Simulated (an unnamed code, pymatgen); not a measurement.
## Indexing a powder pattern

A single-phase powder gives the lines below with Cu Kα (mean) X-rays, λ = 1.54184 Å. Its formula is Ag2NiS2.

The pattern is calculated, not measured: kinematic powder X-ray diffraction, neutral independent atoms without anomalous dispersion, Lorentz-polarisation factor of an unpolarised beam without monochromator (pymatgen; isotropic B of 0.51 Å² (Ag), 0.56 Å² (Ni) and 0.79 Å² (S)). Listed are lines of intensity 0.1 or more between 5° and 70°, the first 20.

2θ in degrees (relative intensity): 17.352 (1.4), 22.473 (1.9), 26.632 (60), 29.800 (10), 30.658 (39), 35.119 (31), 36.621 (66), 38.345 (100), 40.388 (61), 42.073 (0.2), 44.284 (16), 45.875 (10), 49.607 (5.9), 52.426 (1.4), 53.814 (15), 53.834 (1.8), 54.858 (16), 55.104 (40), 56.837 (15), 60.022 (0.5)

Find the lattice, the cell and the symmetry.

A cell with orthorhombic axes accounts for every line: 1/d² = h²/a² + k²/b² + l²/c². Least squares over the listed lines gives 1/a² = 0.095273, 1/b² = 0.022315 and 1/c² = 0.015973 Å⁻².

```
2θ (°)  1/d² obs  hkl  1/d² calc
17.352   0.03829  011    0.03829
22.473   0.06389  002    0.06389
26.632   0.08926  020    0.08926
29.800   0.11125  101    0.11125
30.658   0.11759  110    0.11759
35.119   0.15315  022    0.15315
36.621   0.16607  013    0.16607
38.345   0.18148  112    0.18148
40.388   0.20050  121    0.20051
42.073   0.21681  031    0.21681
44.284   0.23902  103    0.23903
45.875   0.25557  004    0.25556
49.607   0.29612  130    0.29611
52.426   0.32829  123    0.32829
53.814   0.34459  033    0.34459
53.834   0.34483  024    0.34482
54.858   0.35704  040    0.35704
55.104   0.36000  132    0.36000
56.837   0.38109  200    0.38109
60.022   0.42093  042    0.42093
```

Cell: a = 3.2398 Å, b = 6.6942 Å, c = 7.9124 Å; volume 171.6 Å³. The axes may be named in another order, which changes the symbols below.

All indices obey h+k+l=2n, so the lattice is body-centred (I). The space group sets no further condition on zones or rows. Absences alone leave I222, I2_12_12_1, I2mm, Im2m, Imm2 and Immm; intensities must choose among them.

In the model, 2 formula units of Ag2NiS2 fill the cell, 17.2 Å³ a site, density 6.55 g/cm³.

The pattern was computed from this structure, Ag2NiS2, Immm (no. 71):

| site | atom | x | y | z | occupancy |
| --- | --- | --- | --- | --- | --- |
| 4j | Ag/Ni | 0 | 1/2 | 0.8005 | 0.925/0.075 |
| 2a | Ni/Ag | 0 | 0 | 0 | 0.85/0.15 |
| 4h | S | 1/2 | 0.7703 | 0 | 1 |

The structure is made up (other elements in a known structure type) and was relaxed with DFT (PBE) in that symmetry; it need not be stable. For this simulation it was changed by hand, without relaxation: 0.15 of the Ni on site 2 is exchanged with Ag of site 1.

Run times and hardware (NiAg2S2), all on 4 threads of Arm Neoverse V2, shared host:

| program | run | level | atoms | k-mesh | cutoff | wall time |
| --- | --- | --- | --- | --- | --- | --- |
| pymatgen | X-ray powder pattern | – | – | – | – | 1.1 s |
| unnamed code | cell relaxation | PBE, spin-polarised | 5 | 9×9×9 | 420 eV | 1.7 min |

[Logs are printed without paths, hosts, clocks, repeated set-up lines and the standing remarks that a program may print on its own settings, such as how far it seeks lower states.]

[A formula made up here can match a known compound.]
